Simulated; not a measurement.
## (AlN)1(ZnO)3 [0001] superlattice, started as wurtzite: phonons and vibrational spectra

Wanted: phonon frequencies of (AlN)1(ZnO)3 [0001] superlattice, started as wurtzite and what follows from them.

Calculated with an electronic-structure code; DFT PBE, scalar-relativistic, plane waves, PAW.

Most raw output is cut from this account.

The structure was built from a prototype and need not be the compound's stable phase.

**1. Set-up**

Symmetry: P3m1, No. 156, trigonal system. The conventional cell has a = 3.215 Å, b = 3.215 Å, c = 10.305 Å, α = 90.00°, β = 90.00°, γ = 120.00°. Nearest to Al lie 1 N at 1.93 Å and 3 O at 1.96 Å. Nearest to N lie 1 Al at 1.93 Å and 3 Zn at 1.96 Å. Nearest to O lie 4 Zn at 1.93 to 1.96 Å. O has 4 Zn at 1.93 to 1.96 Å nearest. Nearest to O lie 1 Zn at 1.93 Å and 3 Al at 1.96 Å. Nearest to Zn lie 1 O at 1.93 Å and 3 N at 1.96 Å. Farther neighbours and most contacts between anions are not listed.

**2. Coarse relaxation**

The start is far from rest, so a relaxation with loose tolerances brings it close first.

input.yaml

```yaml
crystal:
  lattice:
    - [3.215, 0.0, 0.0]
    - [-1.6075, 2.78427, 0.0]
    - [0.0, 0.0, 10.305]
  atoms:
    - { symbol: Al, position: [0.333333, 0.666667, 0.0] }
    - { symbol: "N", position: [0.333333, 0.666667, 0.1875] }
    - { symbol: O, position: [0.666667, 0.333333, 0.4375] }
    - { symbol: O, position: [0.333333, 0.666667, 0.6875] }
    - { symbol: O, position: [0.666667, 0.333333, 0.9375] }
    - { symbol: Zn, position: [0.666667, 0.333333, 0.25] }
    - { symbol: Zn, position: [0.333333, 0.666667, 0.5] }
    - { symbol: Zn, position: [0.666667, 0.333333, 0.75] }
kpoints:
  mp_grid: { grid: [9, 9, 2] }
hamiltonian:
  xc: pbe
scf:
  occupations: { method: gaussian, width: 0.1 }
output:
  forces: true
  stress: true
  eigenvalues: true
relax:
  adjacent_minimum: "off"
  f_tol: 0.05
  max_steps: 80
  cell: { stress_tol: 0.5 }
```

Started as:

```
$ dft run input.yaml --threads 8 --pin off --max-ram 14336MiB --backend cpu --events-out ev --progress --plain --runs-dir out
```

The job ended after 15 s (8 threads of Intel Xeon Platinum 8175M at 2.50GHz (Skylake/Cascade Lake), shared host; peak memory 0.62 GiB).

Step by step:

```csv
step,energy less that of the first step (eV),largest force component (eV/Å),pressure (GPa),volume (Å³)
1,0.0000,3.1159,6.00,92.24
2,-0.3887,1.7190,2.78,94.07
3,-0.5583,1.3031,1.49,95.77
4,-0.6037,0.9337,1.62,95.58
5,-0.6298,0.1874,-0.48,96.89
6,-0.6345,0.0628,-0.16,96.77
7,-0.6350,0.0218,-0.03,96.77
8*,-0.6569,0.0228,0.27,96.77
```

Relaxation steps marked * repeat the geometry before them on a plane-wave basis chosen anew for their cell, so energy and pressure can jump there.

Forces are held to the 6 operations that the run works with; a distortion that breaks them can't arise in this run.

```csv
"conventional cell, symmetrised",before,after,change
a (Å),3.215,3.266,+1.6 %
b (Å),3.215,3.266,+1.6 %
c (Å),10.305,10.475,+1.6 %
volume (Å³/atom),11.53,12.10,+4.9 %
```

The atoms that moved most (Å, as changes of fractional coordinates times the final cell):

```
atom     dx     dy      dz  length
 Zn8  0.000  0.000  -0.132   0.132
 Al1  0.000  0.000   0.123   0.123
 Zn7  0.000  0.000  -0.113   0.113
  O5  0.000  0.000   0.113   0.113
 Zn6  0.000  0.000  -0.097   0.097
  O4  0.000  0.000   0.088   0.088
  O3  0.000  0.000   0.079   0.079
  N2  0.000  0.000  -0.061   0.061
```

Final coordinates:

```cif
data_structure
_symmetry_space_group_name_H-M 'P 1'
_symmetry_Int_Tables_number 1
_cell_length_a 3.2662
_cell_length_b 3.2662
_cell_length_c 10.4747
_cell_angle_alpha 90.000
_cell_angle_beta 90.000
_cell_angle_gamma 120.000
_cell_volume 96.77
loop_
_atom_site_label
_atom_site_type_symbol
_atom_site_fract_x
_atom_site_fract_y
_atom_site_fract_z
_atom_site_occupancy
Al1 Al 0.33333 0.66667 0.01178 1
N2 N 0.33333 0.66667 0.18169 1
O3 O 0.66667 0.33333 0.44505 1
O4 O 0.33333 0.66667 0.69590 1
O5 O 0.66667 0.33333 0.94828 1
Zn6 Zn 0.66667 0.33333 0.24074 1
Zn7 Zn 0.33333 0.66667 0.48922 1
Zn8 Zn 0.66667 0.33333 0.73735 1
```

Numbers from this step:

```yaml
pressure: 0.2737 GPa
volume_per_atom: 12.10 Å³
gap_on_the_k_mesh: 0 eV
```

In this step the volume went from 11.53 to 12.10 Å³/atom.

**3. Relaxation**

The cell and atoms are relaxed, since residual forces and stress would shift the frequencies.

input.yaml

```yaml
crystal:
  lattice:
    - [3.2661654603, 0.0, 0.0]
    - [-1.6330827301, 2.8285822616, 0.0]
    - [0.0, 0.0, 10.4746522626]
  atoms:
    - { symbol: Al, position: [0.3333333333, 0.6666666667, 0.0117769164] }
    - { symbol: "N", position: [0.3333333333, 0.6666666667, 0.1816908707] }
    - { symbol: O, position: [0.6666666667, 0.3333333333, 0.4450452112] }
    - { symbol: O, position: [0.3333333333, 0.6666666667, 0.6958958643] }
    - { symbol: O, position: [0.6666666667, 0.3333333333, 0.9482778722] }
    - { symbol: Zn, position: [0.6666666667, 0.3333333333, 0.2407377957] }
    - { symbol: Zn, position: [0.3333333333, 0.6666666667, 0.4892214954] }
    - { symbol: Zn, position: [0.6666666667, 0.3333333333, 0.7373539741] }
kpoints:
  mp_grid: { grid: [12, 12, 4] }
hamiltonian:
  xc: pbe
scf:
  occupations: { method: gaussian, width: 0.1 }
output:
  forces: true
  stress: true
  eigenvalues: true
relax:
  adjacent_minimum: "off"
  f_tol: 0.005
  max_steps: 80
  cell: { stress_tol: 0.05 }
```

The job ended after 15 s (8 threads; peak memory 0.7 GiB; 1.8 min of CPU time).

Step by step:

```csv
step,energy less that of the first step (eV),largest force component (eV/Å),pressure (GPa),volume (Å³)
1,0.0000,0.0193,0.27,96.77
2,0.0003,0.0091,0.12,96.89
3,0.0006,0.0018,0.00,96.98
4*,-0.0002,0.0017,0.01,96.98
```

Relaxation steps marked * repeat the geometry before them on a plane-wave basis chosen anew for their cell, so energy and pressure can jump there.

The run keeps the 6 symmetry operations that it works with, so distortions that break them were not tested.

```csv
"conventional cell, symmetrised",before,after,change
a (Å),3.266,3.268,+0.1 %
b (Å),3.266,3.268,+0.1 %
c (Å),10.475,10.486,+0.1 %
volume (Å³/atom),12.10,12.12,+0.2 %
```

The relaxed structure:

```cif
data_structure
_symmetry_space_group_name_H-M 'P 1'
_symmetry_Int_Tables_number 1
_cell_length_a 3.2680
_cell_length_b 3.2680
_cell_length_c 10.4857
_cell_angle_alpha 90.000
_cell_angle_beta 90.000
_cell_angle_gamma 120.000
_cell_volume 96.98
loop_
_atom_site_label
_atom_site_type_symbol
_atom_site_fract_x
_atom_site_fract_y
_atom_site_fract_z
_atom_site_occupancy
Al1 Al 0.33333 0.66667 0.01194 1
N2 N 0.33333 0.66667 0.18166 1
O3 O 0.66667 0.33333 0.44497 1
O4 O 0.33333 0.66667 0.69586 1
O5 O 0.66667 0.33333 0.94843 1
Zn6 Zn 0.66667 0.33333 0.24057 1
Zn7 Zn 0.33333 0.66667 0.48918 1
Zn8 Zn 0.66667 0.33333 0.73739 1
```

This step gave:

| Property | Result |
| --- | --- |
| pressure | 0.01094 GPa |
| volume per atom | 12.12 Å³ |

In this step the volume went from 12.10 to 12.12 Å³/atom.

**4. Tight relaxation**

Phonons need a cell at rest on their own settings, so the relaxation is repeated with tight tolerances on forces and stress on the k mesh and occupations of the first response run.

input.yaml

```yaml
crystal:
  lattice:
    - [3.2680139409, 0.0, 0.0]
    - [-1.6340069704, 2.8301830927, 0.0]
    - [0.0, 0.0, 10.4857359135]
  atoms:
    - { symbol: Al, position: [0.3333333333, 0.6666666667, 0.0119418419] }
    - { symbol: "N", position: [0.3333333333, 0.6666666667, 0.181660484] }
    - { symbol: O, position: [0.6666666667, 0.3333333333, 0.4449704177] }
    - { symbol: O, position: [0.3333333333, 0.6666666667, 0.6958629154] }
    - { symbol: O, position: [0.6666666667, 0.3333333333, 0.9484344209] }
    - { symbol: Zn, position: [0.6666666667, 0.3333333333, 0.2405659354] }
    - { symbol: Zn, position: [0.3333333333, 0.6666666667, 0.4891787883] }
    - { symbol: Zn, position: [0.6666666667, 0.3333333333, 0.7373851963] }
kpoints:
  mp_grid: { grid: [12, 12, 4] }
hamiltonian:
  xc: pbe
scf:
  occupations: { method: methfessel_paxton, width: 0.2 }
output:
  forces: true
  stress: true
  eigenvalues: true
relax:
  adjacent_minimum: "off"
  f_tol: 0.001
  max_steps: 60
  cell: { stress_tol: 0.01 }
```

Elapsed: 27 s, on 8 threads; peak memory 0.7 GiB.

Little changed from the start: no atom moved by 0.005 Å and no cell edge by 0.1 %.

Numbers from this step:

* pressure: 3.74e-5 GPa

The largest force component left is 0.30 meV/Å and the pressure is 0.000 GPa, within the tolerances set. The cell now holds 12.12 Å³/atom.

**5. Linear response at the zone centre**

The zone centre is the only wavevector solved here; it holds the modes that light can see, as far as symmetry allows. No field response is asked, since the mesh shows no gap.

input.yaml

```yaml
crystal:
  lattice:
    - [3.2684399826, 0.0, 0.0]
    - [-1.6342199913, 2.8305520557, 0.0]
    - [0.0, 0.0, 10.4840519168]
  atoms:
    - { symbol: Al, position: [0.3333333333, 0.6666666667, 0.0119559431] }
    - { symbol: "N", position: [0.3333333333, 0.6666666667, 0.1816904464] }
    - { symbol: O, position: [0.6666666667, 0.3333333333, 0.4450927966] }
    - { symbol: O, position: [0.3333333333, 0.6666666667, 0.6959494131] }
    - { symbol: O, position: [0.6666666667, 0.3333333333, 0.9484309419] }
    - { symbol: Zn, position: [0.6666666667, 0.3333333333, 0.2404806227] }
    - { symbol: Zn, position: [0.3333333333, 0.6666666667, 0.4890935025] }
    - { symbol: Zn, position: [0.6666666667, 0.3333333333, 0.7373063337] }
kpoints:
  mp_grid: { grid: [12, 12, 4] }
hamiltonian:
  xc: pbe
scf:
  occupations: { method: methfessel_paxton, width: 0.2 }
output:
  eigenvalues: true
phonons:
  method: dfpt
```

Elapsed: 2.7 min, on 8 threads; peak memory 2.4 GiB; 19 min of CPU time.

Numbers from this step:

| Quantity | Value |
| --- | --- |
| sum-rule residual before enforcement | 0.002114 eV/Å² |
| point group | 3m |
| highest optical mode at the zone centre (no LO-TO term) | 806.9 cm⁻¹ |
| lowest optical zone-centre mode | 71.7 cm⁻¹ |

Patterns of degenerate modes are one choice out of their space. Modes at Γ, with each element's share of the kinetic energy:

```
mode  frequency (cm⁻¹)  symmetry  Al %  N %  O %  Zn %
   1               0.0  acoustic     9    5   17    69
   2               0.0  acoustic     9    5   17    69
   3               0.0  acoustic     9    5   17    69
   4              71.7         E     4    7   10    79
   5              71.7         E     4    7   10    79
   6              80.4         E     8    0   19    73
   7              80.4         E     8    0   19    73
   8             121.2         E    47    3   22    29
   9             121.2         E    47    3   22    29
  10             144.6        A1     9    6    7    78
  11             160.0        A1     4    1    7    89
  12             218.3        A1     5    3   56    36
  13             299.0        A1    24    6   50    20
  14             318.6         E    32    0   68     0
  15             318.6         E    32    0   68     0
  16             391.3        A1     0    0   94     6
  17             445.9         E     0   78    6    16
  18             445.9         E     0   78    6    16
  19             459.0         E     0    7   76    18
  20             459.0         E     0    7   76    18
  21             473.0         E     0    0   83    17
  22             473.0         E     0    0   83    17
  23             477.8        A1    19   10   70     1
  24             806.9        A1    30   69    0     0
```

Displacements in mode 5 (71.7 cm⁻¹), the largest set to 1:
```
Al1  0.10 -0.49  0.00
N2   0.18 -0.93  0.00
O3  -0.04  0.18  0.00
O4  -0.18  0.94  0.00
O5   0.07 -0.36  0.00
Zn6  0.20 -1.00  0.00
Zn7 -0.04  0.22  0.00
Zn8 -0.20  1.00  0.00
```

Displacements in mode 14 (318.6 cm⁻¹), the largest set to 1:
```
Al1  0.00 -0.53  0.00
N2   0.00  0.04  0.00
O3   0.00  0.00  0.00
O4   0.00  0.02  0.00
O5   0.01  1.00  0.00
Zn6  0.00 -0.01  0.00
Zn7  0.00  0.00  0.00
Zn8  0.00 -0.03  0.00
```

Before it was imposed, the acoustic sum rule was missed by 0.0021 eV/Å². Small misses are needed for a sound result but don't prove that mesh and cutoff are converged. The lowest optical mode is real, 71.7 cm⁻¹.

**6. Another isotope, element N, natural mass 14.007 amu**

An isotope changes the mass and not the force constants, so no new electronic calculation is needed; the shifts show which modes move this element.

The same force constants with the mass of N changed from 14.007 to 15.000 u (phonopy, no LO-TO term). Both lists are sorted by frequency; levels can cross, so a row need not hold one and the same mode. Modes under 3 cm⁻¹ are left out. Isotope shifts, by row:

```
    q  rank  natural mass (cm⁻¹)  changed mass (cm⁻¹)
0 0 0     4                 71.7                71.52
0 0 0     5                 71.7                71.52
0 0 0     6                 80.4                80.39
0 0 0     7                 80.4                80.39
0 0 0     8                121.2                121.1
0 0 0     9                121.2                121.1
0 0 0    10                144.6                144.2
0 0 0    11                  160                159.9
0 0 0    12                218.3                  218
0 0 0    13                  299                298.4
0 0 0    14                318.6                318.6
0 0 0    15                318.6                318.6
0 0 0    16                391.3                391.3
0 0 0    17                445.9                433.7
0 0 0    18                445.9                433.7
0 0 0    19                  459                458.4
0 0 0    20                  459                458.4
0 0 0    21                  473                472.9
0 0 0    22                  473                472.9
0 0 0    23                477.8                476.2
0 0 0    24                806.9                788.4
```

A mode of this element alone would shift by -3.37 %. The highest zone-centre frequency without the field goes from 806.9 to 788.4 cm⁻¹ (-2.3 %). The product of the frequency ratios over all optical modes at Γ is 0.907; the product rule, (m/m′)^(3k/2) (M′/M)^(3/2) with k = 1 such atoms and M the mass of the cell, gives 0.907.

**7. Isotope substitution, element O, natural mass 15.999 amu**

The same for O, from 16.00 to 18.00 u.

A mode of this element alone would shift by -5.72 %. The highest zone-centre frequency without the field goes from 806.9 to 806.7 cm⁻¹ (-0.0 %). The product of the frequency ratios over all optical modes at Γ is 0.607; the product rule, (m/m′)^(3k/2) (M′/M)^(3/2) with k = 3 such atoms and M the mass of the cell, gives 0.607.

**8. Isotope substitution, element Zn, natural mass 65.38 amu**

The same for Zn, from 65.38 to 67.92 u.

A mode of this element alone would shift by -1.89 %. The highest zone-centre frequency without the field goes from 806.9 to 806.9 cm⁻¹ (-0.0 %). The product of the frequency ratios over all optical modes at Γ is 0.876; the product rule, (m/m′)^(3k/2) (M′/M)^(3/2) with k = 3 such atoms and M the mass of the cell, gives 0.876.

**9. Outcome**

```json
{
 "space group after relaxation (within 0.01 Å)": "P3m1",
 "volume per atom": "12.1 Å³",
 "electronic character": "no gap on this mesh",
 "highest optical mode at the zone centre (no LO-TO term)": "807 cm⁻¹",
 "lowest optical zone-centre mode": "71.7 cm⁻¹",
 "imaginary modes at Γ (the only wavevector solved)": "none"
}
```

The structure is stable against zone-centre distortions, since no mode there is imaginary; other wavevectors were not solved, so zone-boundary instabilities are untested. The optical modes at Γ span 72 to 807 cm⁻¹. No dispersion was computed. The highest mode in this list at Γ, 806.9 cm⁻¹, has its largest share on N (69 % of the kinetic energy). With no gap, or one that is small against the smearing, the frequencies hang on the k mesh and the smearing, most of all near Kohn anomalies. A semilocal functional can close a gap that the real compound would have, so the metallic treatment may be an artefact of the level. The starting cell was built on a prototype and not taken from a measurement, so the phase need not exist. These are harmonic frequencies at zero temperature: anharmonic shifts, linewidths and thermal expansion are left out.

[Logs are printed without paths, hosts, clocks, repeated set-up lines and the standing remarks that a program may print on its own settings, such as how far it seeks lower states.]

[Hosts, paths, dates, database ids (printed as entryN), source tags and the programs' standing remarks are cut or masked in the printed files.]
